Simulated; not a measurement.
# Graphene with a substitutional B in every 18 sites: bands and core levels, part 6 of 6

Aim: core-level components, unfolded bands and work function of graphene with a substitutional B in every 18 sites.

DFT, PBE, plane-wave PAW, default files, scalar-relativistic.

So far, work function, upper face (eV): step 2 (the plain sheet) 4.25; step 3 (relaxation) 5.18; step 4 (bands, DOS and potential) 5.18.

### 8. Another try

In this try the input is made faulty on purpose, to show what that does.

This step: DFT, PBE, plane-wave PAW, default files, scalar-relativistic; changed: hamiltonian.hubbard = {"sites": [{"species": "C", "l": "p", "u_eff": 40.0}]}, scf.max_iter = 60.

File input.yaml:

```yaml
crystal:
  lattice:
    - [7.401, 0.0, 0.0]
    - [-3.7005, 6.4094540134, 0.0]
    - [0.0, 0.0, 14.0448535788]
  atoms:
    - { symbol: C, position: [0.7776037594, 0.8889748423, 0.4998018956] }
    - { symbol: B, position: [0.4442910979, 0.2223115148, 0.4998331515], spin: 0.3 }
    - { symbol: C, position: [0.2139036023, 0.1070870157, 0.4998471376], spin: 0.3 }
    - { symbol: C, position: [0.2220246004, 0.4445139563, 0.4998038296] }
    - { symbol: C, position: [0.8886811981, 0.1110899672, 0.4998138153] }
    - { symbol: C, position: [0.5594494416, 0.452692468, 0.4998344775], spin: 0.3 }
    - { symbol: C, position: [0.2220385543, 0.7778108822, 0.4997778284] }
    - { symbol: C, position: [0.8886626745, 0.7779206619, 0.4997845041] }
    - { symbol: C, position: [0.1087574973, 0.2210517439, 0.4998337224], spin: 0.3 }
    - { symbol: C, position: [0.5554776227, 0.7779003377, 0.4998215373] }
    - { symbol: C, position: [0.7785961555, 0.2210928175, 0.499773203], spin: 0.3 }
    - { symbol: C, position: [0.8887187752, 0.4445361416, 0.4997684091] }
    - { symbol: C, position: [0.1109170938, 0.5556113179, 0.4997672289] }
    - { symbol: C, position: [0.4454840735, 0.8879851118, 0.4997887374], spin: 0.3 }
    - { symbol: C, position: [0.7785747711, 0.5578404175, 0.4997879165], spin: 0.3 }
    - { symbol: C, position: [0.1087367491, 0.8879687068, 0.4998054149], spin: 0.3 }
    - { symbol: C, position: [0.5594726169, 0.107106196, 0.4997687046], spin: 0.3 }
    - { symbol: C, position: [0.4454650284, 0.5578261566, 0.4998342013], spin: 0.3 }
magnetization:
  spin_polarized: true
kpoints:
  mp_grid: { grid: [6, 6, 1] }
scf:
  occupations: { method: fermi_dirac, width: 0.03 }
  n_extra_bands: 14
  max_iter: 60
hamiltonian:
  xc: pbe
  pseudopotentials: { kind: paw }
  hubbard: { sites: [{ species: C, l: p, u_eff: 40.0 }] }
output:
  forces: true
  write_potential: true
  volumetric_format: []
  dos:
    projected:
      site_lists:
        centre: [1, 16, 5, 2]
        next_shell: [8, 13, 17, 10, 15, 14, 6, 3, 11]
        far: [4, 9, 0, 12, 7]
    de: 0.05
    e_range: [-30, 12]
    method: { smearing: { sigma: 0.15, scheme: gaussian } }
efield:
  axis: 3
  dipole_correction: true
```

The run is started by

```
> dft run input.yaml --threads 8 --pin off --max-ram 12288MiB --backend cpu --events-out ev --progress --plain --runs-dir out
```

Numbers of over 12 decimals in the logs are rounded to 6 here.

The program printed:

```text
[...]
C: projections on atomic orbitals take those of the free atom [He] 2s2 2p2, of charge +0.00 (hamiltonian.pseudopotentials.projection_atoms); the dataset's partial waves leave at most 3.7e-9 of an orbital's norm unspanned inside its sphere
B: projections on atomic orbitals take those of the free atom [He] 2s2 2p1, of charge +0.00 (hamiltonian.pseudopotentials.projection_atoms); the dataset's partial waves leave at most 3.0e-9 of an orbital's norm unspanned inside its sphere
[...]
Crystal: 18 atoms, lattice volume = 666.237 Å³
Basis set: ecut = 420 eV, 13139 PW (Γ), exchange–correlation on 100×100×192 points (8 copies of the dense FFT grid, shifted against one another)
Bands: 50, of which v1, the nominal top of the filled ones, is band 36 counted from 1 (35 counted from 0)
Symmetry: 1 space group operations
k-points: 20 of 36 (time reversal used)
[...]
Starting moments: Σ|m| = 3 μB on 10 of 18 sites
[...]
SCF iter   1: F=—  HF=-3880.868086 eV  |F-HF|=—  |Δ(HF+E_count)|=         —  Δρ=4.06e-2 (↑3.37e-2 ↓4.06e-2)  dr2=4.13e1  dr2_m=5.82e-1  M=1.110 μB ∫|m|=4.268 μB  β_m=0.30  ethr=3.10e-3  p=0.000 e·Å  D=4.63e-9 V/Å  ΔV_dip=-0.00 eV  dr2_dipole=1.09e-7  V_vac-E_F(+/−)=2.40/2.40 eV  ⟨swp⟩=17.9  Hψ=18762  notcnv=0  defer=15
[...]
SCF iter  18: F=—  HF=-4057.049127 eV  |F-HF|=—  |Δ(HF+E_count)|=    3.63e0  Δρ=1.48e-2 (↑1.05e-2 ↓1.48e-2)  dr2=1.17e0  dr2_m=3.38e-1  M=2.058 μB ∫|m|=29.845 μB  β_m=1.20  ethr=2.47e-4  p=0.002 e·Å  D=5.99e-4 V/Å  ΔV_dip=-0.01 eV  dr2_dipole=4.99e-5  V_vac-E_F(+/−)=2.34/2.36 eV  ⟨swp⟩=6.4  Hψ=5543  notcnv=0  defer=298
[...]
spin-set hold released at iteration 18 (site moments' squared step at or under half its running peak, from the soft ceiling on): the magnetisation degrees of freedom join the quasi-Newton model from the next iteration; the mixer history was flushed
SCF iter  19: F=—  HF=-4059.336192 eV  |F-HF|=—  |Δ(HF+E_count)|=    2.29e0  Δρ=7.85e-3 (↑7.28e-3 ↓7.85e-3)  dr2=4.45e-1  dr2_m=2.87e-2  M=2.059 μB ∫|m|=30.843 μB  β_m=1.20  ethr=2.47e-4  p=-0.004 e·Å  D=-9.63e-4 V/Å  ΔV_dip=0.01 eV  dr2_dipole=1.08e-4  V_vac-E_F(+/−)=2.36/2.35 eV  ⟨swp⟩=7.1  Hψ=5270  notcnv=0  defer=297  κ⁻¹=1.0e0(r=1)
[...]
SCF iter  38: F=-4068.169595 eV  HF=-4068.169595 eV  |F-HF|=4.51e-8  |Δ(HF+E_count)|=   7.97e-7  Δρ=6.01e-7 (↑5.42e-7 ↓6.01e-7)  dr2=9.27e-8  dr2_m=6.02e-10  M=2.054 μB ∫|m|=34.828 μB  ethr=9.01e-12  p=0.000 e·Å  D=3.02e-5 V/Å  ΔV_dip=-0.00 eV  dr2_dipole=7.89e-8  V_vac-E_F(+/−)=2.27/2.28 eV  ⟨swp⟩=17.0  Hψ=17476  notcnv=0
WARN: efield: at this solve's end the planar-averaged density reaches 1.80e-4 e/Å³ inside the ramp window [0.8786, 0.1210] (bound 1e-5 e/Å³); the window's nearer edge stands 5.32 Å from this solve's nearest atom along the axis. Its work functions, free energy, forces, stress, dipole, levels and responses can be off, and this figure does not tell by how much. The cell may have no vacuum along `efield.axis`. A short vacuum, a low `basis.ecutwfc` or `basis.ecutrho_ratio` and negative occupations (`scf.occupations.method`) can put density there. See the manual's quickstart, § The vacuum guard
SCF 1 converged in 38 iterations: F = -4068.169595 eV  dr2 = 9.27e-8
[...]
this state was not tested for a lower state beside it, because the mixer in use, unlike msr1, does not test its closes by its own steps (another_mixer; see scf.mixing.algorithm and scf.lower_state_search)
SCF converged after 38 iterations
an eigenvalue changed by more than its tolerance at an iteration that met the thresholds in force, so the SCF went on 3 times, its first undamped step at iteration 36: the last check found none over its tolerance
Magnetization: 2.0541 μB (36.5270 up, 34.4730 down)
Absolute magnetization: 34.8274 μB (∫|ρ↑−ρ↓|, with the PAW one-centre terms)
[...]
Per-site moments (μB) at R_I (Å): [(1.341795, 0.587245), (0.113725, 0.609104), (-0.617525, 0.579463), (-1.346334, 0.587487), (-1.320132, 0.581860), (-0.617632, 0.579484), (-1.346271, 0.587473), (-1.320089, 0.581854), (1.278571, 0.579463), (-1.320122, 0.581854), (1.278727, 0.579498), (-1.346226, 0.587470), (1.346531, 0.587470), (1.278657, 0.579492), (1.278742, 0.579502), (1.278668, 0.579482), (-0.617604, 0.579492), (1.278614, 0.579484)]
Free energy (F): -4068.169595 eV
[...]
Internal energy: -4068.165493 eV  (E = F + TS)
E sigma→0 (E₀):  -4068.167544 eV
Entropy (-TS):   -0.004102 eV (-0.228 meV/atom)
Fermi energy:    1.185759 eV
Dipole field:    D = -0.000177 V/Å  (p = -0.000651 e·Å, saw-weighted, corrected)
Work function:   Φ+ = 2.2749 eV (in doubt: plateau slope 3.2e-2 eV/Å)   Φ− = 2.2750 eV (in doubt: plateau slope 2.7e-2 eV/Å)
[...]
Vacuum region:   at the solve's end the planar-averaged density reaches 1.80e-4 e/Å³ inside the ramp window [0.8786, 0.1210] (bound 1e-5 e/Å³)
[...]
--- Forces (eV/Å), atoms counted from 1 ---
  atom   1  C     -0.00351435    -0.00080832    -0.00200688
  atom   2  B     -0.00024786    -0.00213467     0.00374484
  atom   3  C      9.35146152     5.39931851     0.00658025
  atom   4  C      0.22406209    -0.13339208    -0.00291353
  atom   5  C     -0.00215907    -0.18007507     0.00473162
  atom   6  C      0.00143343   -10.79556302     0.00522916
  atom   7  C      0.00028725     0.26174871    -0.00380884
  atom   8  C     -0.15822291     0.09147140    -0.00633897
  atom   9  C      1.24031712    -0.47449191     0.00529950
  atom  10  C      0.16134544     0.09217577     0.00586600
  atom  11  C     -1.23700865    -0.47712309    -0.00556163
  atom  12  C     -0.22926487    -0.12980345    -0.00328776
  atom  13  C      0.00075707    -0.00138650    -0.00680725
  atom  14  C     -0.20935794     1.31487684    -0.00176587
  atom  15  C     -1.03221241    -0.83573771    -0.00267502
  atom  16  C      0.20921798     1.30914029     0.00154425
  atom  17  C     -9.34890079     5.39687999    -0.00325871
  atom  18  C      1.03198823    -0.83512799     0.00583698
  max |Σ_I F_I| component: 4.08e-4 eV/Å
--- Band table (eV; the first three rows and the last of 40) ---
  k-point 0 ↑: bands = [... 32 lower, -11.5192, -11.2162, -11.2153, -0.6303, 0.5968, 1.5776, 2.9142, 3.1257, ... 10 higher]
  k-point 1 ↑: bands = [... 32 lower, -11.5644, -11.2123, -11.2092, -0.6358, 0.7239, 1.6823, 2.9736, 3.0585, ... 10 higher]
  k-point 2 ↑: bands = [... 32 lower, -11.6778, -11.1999, -11.1976, -0.6467, 1.0552, 1.9950, 2.2117, 3.2387, ... 10 higher]
  k-point 19 ↓: bands = [... 32 lower, -11.6710, -0.5195, 1.5902, 1.7453, 2.4306, 2.5619, 3.3374, 3.4024, ... 10 higher]
Occupation matrices written to <dir>
```

It took 1.9 min on 8 threads of Arm Neoverse V2, shared host; peak memory 2.6 GiB.

Residual by cycle:

cycle, log10 residual and a bar from the least value:
```
        1        1.6 ##############################
        4       -0.2 ########################
        8       -0.1 ########################
       11       -0.6 #######################
       14       -0.1 ########################
       18        0.1 #########################
       21       -0.9 #####################
       25       -3.2 #############
       28       -4.2 ##########
       31       -5.2 #######
       35       -7.1 
       38       -7.0
```

The run finished. A setting was moved off its sound value on purpose, so it serves as a test and not as the result.

The fault put into the input: an enormous or negative U (hamiltonian.hubbard).

The two runs compared:

```csv
quantity,this run,sound run,difference
smearing term TS (eV),0.0041023,0.0084693,-0.00437
Fermi energy (eV),1.1858,-2.5179,3.70
gap by band count (eV),-1.2326,-1.5624,0.330
magnetization (μB),2.0541,-6.974e-6,2.05
absolute magnetization (μB),34.827,1.126e-5,34.8
share of occupied states in no projected shell (of the occupied states in the window),0.0142,0.0069,0.00730
DOS at the Fermi level (states/eV/cell),1.7497,2.2052,-0.456
"work function, upper face (eV)",2.2548,5.178,-2.92
"work function, lower face (eV)",2.2552,5.178,-2.92
```

The two runs differ clearly in the work function, upper face: 2.25 eV against 5.18 eV.

### 9. What came out

```json
{
  "work function": "5.18 eV",
  "change from the clean face": "+0.93 eV",
  "C core shifts among the listed atoms, from the last listed one": "+0.00 to +1.18 eV"
}
```

In words: The Fermi level of graphene with a substitutional B in every 18 sites lies 5.18 eV below the vacuum, a change of +0.93 eV from the clean face. Core shifts: C +0.00 to +1.18 eV. Among the sites run, the most bound C 1s level is that of C8 (far), bonded to 3 C; the least bound, 1.18 eV shallower, that of C17 (centre), bonded to 2 C and 1 B. At 21.2 eV the valence spectrum has its highest listed peaks within 10.8 eV at 1.6 eV (C 2p), 3.5 eV (C 2p), 4.0 eV (C 2p), 5.2 eV (C 2p) and 5.8 eV (C 2p). At 1486.7 eV the valence spectrum has its highest listed peaks within 19.9 eV at 14.1 eV (C 2s), 15.7 eV (C 2s), 16.8 eV (C 2s), 17.6 eV (C 2s) and 18.1 eV (C 2s). The shell named is the one with most of the intensity, cross sections included, not always the one with most states there.

[Logs are printed without paths, hosts, clocks, repeated set-up lines and the standing remarks that a program may print on its own settings, such as how far it seeks lower states.]

[Hosts, paths, dates, database ids (printed as entryN), source tags and the programs' standing remarks are cut or masked in the printed files.]

[Maps of the electrostatic potential energy from the program leave out the sawtooth potential of an applied field or a dipole correction, so their vacuum need not be flat; work functions include it.]
